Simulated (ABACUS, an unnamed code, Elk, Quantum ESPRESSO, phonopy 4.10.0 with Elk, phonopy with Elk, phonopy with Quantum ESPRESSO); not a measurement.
# SrV (Pm-3m): zone-centre modes from displaced atoms, part 2 of 2

Is this structure of SrV (Pm-3m) stable at the zone centre, and do the programs agree?

Quantum ESPRESSO 7.5; DFT PBEsol, scalar-relativistic, plane waves, PseudoDojo norm-conserving pseudopotentials (first level; the others are named where they enter).

So far. Step 6 (Force constants by phonopy, Quantum ESPRESSO PBEsol …): The lowest optical mode at Γ lies at 177 cm⁻¹. Step 7 (Displaced cells, Elk PBEsol): The largest force component is 0.12 eV/Å.

The structure was built from a prototype and need not be the compound's stable phase.

## (8) Force constants by phonopy, Elk PBEsol

Level of this step: DFT PBEsol, all-electron LAPW, scalar-relativistic valence (phonopy 4.10.0 with Elk).

phonons.py

```python
import numpy as np
import phonopy

ph = phonopy.load('phonopy_disp.yaml', produce_fc=False, is_nac=False)
f = np.load('forces.npy')
ph.forces = f - f.mean(axis=1, keepdims=True)
ph.produce_force_constants()
ph.symmetrize_force_constants()
ph.run_qpoints([[0, 0, 0]])
print('THz', np.round(ph.qpoints.frequencies[0], 3))
ph.set_irreps([0, 0, 0], degeneracy_tolerance=0.05)
ph.show_irreps()
```

Started as:

```console
$ python phonons.py
```

Output:

```text
THz [-0.     0.     0.     5.431  5.431  5.431]

-------------------------------
  Irreducible representations
-------------------------------
q-point: [0. 0. 0.]
Point group: m-3m
Point group at q-point: m-3m

Original rotation matrices:

     1         2         3         4         5         6
 --------  --------  --------  --------  --------  --------
  1  0  0  -1  0  0   0 -1  0   0  1  0  -1  0  0   1  0  0
  0  1  0   0 -1  0   1  0  0  -1  0  0   0 -1  0   0  1  0
  0  0  1   0  0 -1   0  0  1   0  0 -1   0  0  1   0  0 -1

     7         8         9        10        11        12
 --------  --------  --------  --------  --------  --------
  0  1  0   0 -1  0   1  0  0  -1  0  0   0 -1  0   0  1  0
 -1  0  0   1  0  0   0 -1  0   0  1  0  -1  0  0   1  0  0
  0  0  1   0  0 -1   0  0 -1   0  0  1   0  0 -1   0  0  1

    13        14        15        16        17        18
 --------  --------  --------  --------  --------  --------
 -1  0  0   1  0  0   0  1  0   0 -1  0   0  0  1   0  0 -1
  0  1  0   0 -1  0   1  0  0  -1  0  0   1  0  0  -1  0  0
  0  0 -1   0  0  1   0  0 -1   0  0  1   0  1  0   0 -1  0

    19        20        21        22        23        24
 --------  --------  --------  --------  --------  --------
  0  0  1   0  0 -1   0  0  1   0  0 -1   0  0  1   0  0 -1
  0 -1  0   0  1  0  -1  0  0   1  0  0   0  1  0   0 -1  0
  1  0  0  -1  0  0   0 -1  0   0  1  0  -1  0  0   1  0  0

    25        26        27        28        29        30
 --------  --------  --------  --------  --------  --------
  0  0 -1   0  0  1   0  0 -1   0  0  1   0  0 -1   0  0  1
  1  0  0  -1  0  0   0 -1  0   0  1  0  -1  0  0   1  0  0
  0 -1  0   0  1  0  -1  0  0   1  0  0   0  1  0   0 -1  0

    31        32        33        34        35        36
 --------  --------  --------  --------  --------  --------
  0  0 -1   0  0  1   0  1  0   0 -1  0   1  0  0  -1  0  0
[...]
37        38        39        40        41        42
 --------  --------  --------  --------  --------  --------
[...]
43        44        45        46        47        48
 --------  --------  --------  --------  --------  --------
[...]
Transformation matrix:

 1.000  0.000  0.000
 0.000  1.000  0.000
 0.000  0.000  1.000

Rotation matrices after transformation matrix:

     E         i        C4        S4       C4^2       sgh
 --------  --------  --------  --------  --------  --------
[...]
C4        S4       C4^2       sgh       C2        sgd
 --------  --------  --------  --------  --------  --------
[...]
C4^2       sgh       C2        sgd       C3        S6
 --------  --------  --------  --------  --------  --------
[...]
C2        sgd       C3        S6        C4        S4
 --------  --------  --------  --------  --------  --------
[...]
C3        S6        C2        sgd       C3        S6
 --------  --------  --------  --------  --------  --------
[...]
C4        S4        C3        S6        C4        S4
 --------  --------  --------  --------  --------  --------
[...]
0  1  0   0 -1  0   0  0  1   0  0 -1   0  0  1   0  0 -1
  1  0  0  -1  0  0   1  0  0  -1  0  0   0 -1  0   0  1  0

    C3        S6        C2        sgd       C3        S6
 --------  --------  --------  --------  --------  --------
  0 -1  0   0  1  0  -1  0  0   1  0  0   0 -1  0   0  1  0
  0  0  1   0  0 -1   0  0  1   0  0 -1   0  0 -1   0  0  1
 -1  0  0   1  0  0   0  1  0   0 -1  0   1  0  0  -1  0  0

    C2        sgd       C3        S6        C4        S4
 --------  --------  --------  --------  --------  --------
 -1  0  0   1  0  0   0  1  0   0 -1  0   1  0  0  -1  0  0
  0  0 -1   0  0  1   0  0 -1   0  0  1   0  0 -1   0  0  1
  0 -1  0   0  1  0  -1  0  0   1  0  0   0  1  0   0 -1  0

Character table:

  1 (  -0.000): T1u
    ( 3,   0.0) ( 3, 180.0) ( 1,   0.0) ( 1, 180.0) ( 1, 180.0) ( 1,   0.0)
    ( 1,   0.0) ( 1, 180.0) ( 1, 180.0) ( 1,   0.0) ( 1, 180.0) ( 1,   0.0)
    ( 1, 180.0) ( 1,   0.0) ( 1, 180.0) ( 1,   0.0) ( 0,   0.0) ( 0,   0.0)
    ( 1, 180.0) ( 1,   0.0) ( 0,   0.0) ( 0,   0.0) ( 1,   0.0) ( 1, 180.0)
    ( 0,   0.0) ( 0,   0.0) ( 1, 180.0) ( 1,   0.0) ( 0,   0.0) ( 0,   0.0)
    ( 1,   0.0) ( 1, 180.0) ( 0,   0.0) ( 0,   0.0) ( 1,   0.0) ( 1, 180.0)
    ( 0,   0.0) ( 0,   0.0) ( 1, 180.0) ( 1,   0.0) ( 0,   0.0) ( 0,   0.0)
    ( 1, 180.0) ( 1,   0.0) ( 0,   0.0) ( 0,   0.0) ( 1,   0.0) ( 1, 180.0)

  4 (   5.431): T1u
    ( 3,   0.0) ( 3, 180.0) ( 1,   0.0) ( 1, 180.0) ( 1, 180.0) ( 1,   0.0)
    ( 1,   0.0) ( 1, 180.0) ( 1, 180.0) ( 1,   0.0) ( 1, 180.0) ( 1,   0.0)
    ( 1, 180.0) ( 1,   0.0) ( 1, 180.0) ( 1,   0.0) ( 0,   0.0) ( 0,   0.0)
    ( 1, 180.0) ( 1,   0.0) ( 0,   0.0) ( 0,   0.0) ( 1,   0.0) ( 1, 180.0)
    ( 0,   0.0) ( 0,   0.0) ( 1, 180.0) ( 1,   0.0) ( 0,   0.0) ( 0,   0.0)
    ( 1,   0.0) ( 1, 180.0) ( 0,   0.0) ( 0,   0.0) ( 1,   0.0) ( 1, 180.0)
    ( 0,   0.0) ( 0,   0.0) ( 1, 180.0) ( 1,   0.0) ( 0,   0.0) ( 0,   0.0)
    ( 1, 180.0) ( 1,   0.0) ( 0,   0.0) ( 0,   0.0) ( 1,   0.0) ( 1, 180.0)
```

Worked out from the results:

- highest optical zone-centre mode (no LO-TO term): 181.2 cm⁻¹
- lowest optical zone-centre mode: 181.2 cm⁻¹

No LO-TO term; unit eigenvectors of the mass-weighted matrix. The modes at Γ (shares of kinetic energy by element, %):

```tsv
mode	frequency (cm⁻¹)	symmetry	Sr %	V %
1	0.0	T1u	63	37
2	0.0	T1u	63	37
3	0.0	T1u	63	37
4	181.2	T1u	37	63
5	181.2	T1u	37	63
6	181.2	T1u	37	63
```

The highest optical mode goes from 177 cm⁻¹ in the first level to 181 cm⁻¹ in the same cell.

## (9) Side by side: Quantum ESPRESSO PBEsol PseudoDojo 76 (own cell) and Elk PBEsol

Both runs label their modes, so like is set beside like.

Numbers from this step:

```yaml
root_mean_square_difference: 3.94 cm⁻¹
largest_difference: 3.94 cm⁻¹
```

Optical modes, paired by symmetry label. Frequencies side by side, by row:

```tsv
q (reciprocal lattice)	mode	Quantum ESPRESSO PBEsol PseudoDojo 76 (own cell) (cm⁻¹)	Elk PBEsol (cm⁻¹)
0 0 0	4	177.2	181.2
0 0 0	5	177.2	181.2
0 0 0	6	177.2	181.2
```

The largest difference on the solved modes is 3.9 cm⁻¹, 2.2 % of the first level's highest frequency, on a mode that goes from 177 to 181 cm⁻¹.

## (10) The ladder

Results are set side by side.

Optical modes at the zone centre, no LO-TO term. Levels:

```tsv
level	volume (Å³/atom)	highest (cm⁻¹)	median (cm⁻¹)	lowest optical (cm⁻¹)	imaginary modes
Quantum ESPRESSO PBEsol PseudoDojo 76 (own cell)	25.26	177.2	177.2	177.2	0
Elk PBEsol	25.26	181.2	181.2	181.2	0
```

The highest mode spans 177.2 to 181.2 cm⁻¹ over the rows.

## (11) Summary of results

- space group after relaxation: Pm-3m
- highest and lowest optical mode, Quantum ESPRESSO PBEsol PseudoDojo 76 (own cell): 177 and 177 cm⁻¹
- highest and lowest optical mode, Elk PBEsol: 181 and 181 cm⁻¹
- highest optical zone-centre mode (no LO-TO term) (first level): 177.2 cm⁻¹

In words: With Quantum ESPRESSO PBEsol the optical modes of SrV at the zone centre lie at 177 cm⁻¹, so it is stable at Γ. In the first level's cell, Elk PBEsol misses Quantum ESPRESSO PBEsol PseudoDojo 76 by 2.2 % of its highest frequency (root mean square). Elk is the one all-electron program here; Quantum ESPRESSO PBEsol PseudoDojo 76 (own cell) comes nearest to it, within 2.2 %. The levels ran on unlike k meshes (10×10×10 and 12×12×12), which enters the differences in a metal. No phonons were obtained from ABACUS PBEsol. No row of the table has an imaginary mode at the zone centre; other wavevectors were not solved. These are harmonic frequencies at zero temperature: anharmonic shifts and linewidths and thermal expansion are left out. In a metal the frequencies hang on the k mesh and the smearing, most of all near Kohn anomalies. The runs are without spin polarisation, although the cell has an odd electron count or an open d or f shell, so a magnetic state was not tested. The unnamed code's run uses PAW files made for PBE under another functional. The structure is a hypothetical one, built on a prototype. The electrons are smeared by 0.1 eV in the forces, which acts like an electron temperature; in a metal or semimetal, modes can move by several per cent with it and with the k mesh.

Wall times in the study that this comes from, which may hold more runs than are used here (SrV, 2 atoms), on 2 threads of Intel Xeon Platinum 8375C at 2.90GHz (Ice Lake), shared host:

| program | run | level | k-mesh | cutoff | supercell | wall time |
| --- | --- | --- | --- | --- | --- | --- |
| unnamed code | SCF | PBEsol | 4×4×4 | 420 eV | – | 0.54 s |

[Host names and launcher messages were left out of these logs when they were recorded.]

[Logs are printed without paths, hosts, clocks, repeated set-up lines and the standing remarks that a program may print on its own settings, such as how far it seeks lower states.]

[Hosts, paths, dates, database ids (printed as entryN), source tags and the programs' standing remarks are cut or masked in the printed files.]
